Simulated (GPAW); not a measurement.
Records of electronic-structure calculations.

OH/Ag(100): work function by functional and basis. The cell holds 6 atoms: 4 Ag, 1 O and 1 H. Cell: a = 2.892 Å, b = 2.892 Å, c = 23.225 Å, α = 90.0°, β = 90.0°, γ = 90.0°. Vacuum lies along c. The calculation used GPAW, PAW setups; slab in vacuum (and 2 further levels or steps) in GPAW 26.7.0, with mode pw, cutoff 500 eV, PBE, k mesh (11, 11), fermi-dirac smearing, smearing width 0.1 eV, nbands 160, dipole on, probe 4.8 Å in one of its runs. The work function, upper and lower face is 4.183 and 4.285 eV and the dipole along the normal is 0.00423 e Å. It took 9 runs, 75 min in all on 1 thread of Arm Neoverse V1, shared host (the runs of this entry). With plane waves and PBE the work function is 4.18 eV on the upper face and 4.29 eV on the lower. The two faces differ by 0.10 eV, the step that the slab's dipole makes (e p/(ε0 A) gives 0.091 eV), so the dipole layer is needed. The in-plane lattice was kept as typed, which isn't the functional's own and leaves some strain; spin-orbit coupling and temperature are left out.

[Hosts, paths, dates, database ids (printed as entryN), source tags and the programs' standing remarks are cut or masked in the printed files.]
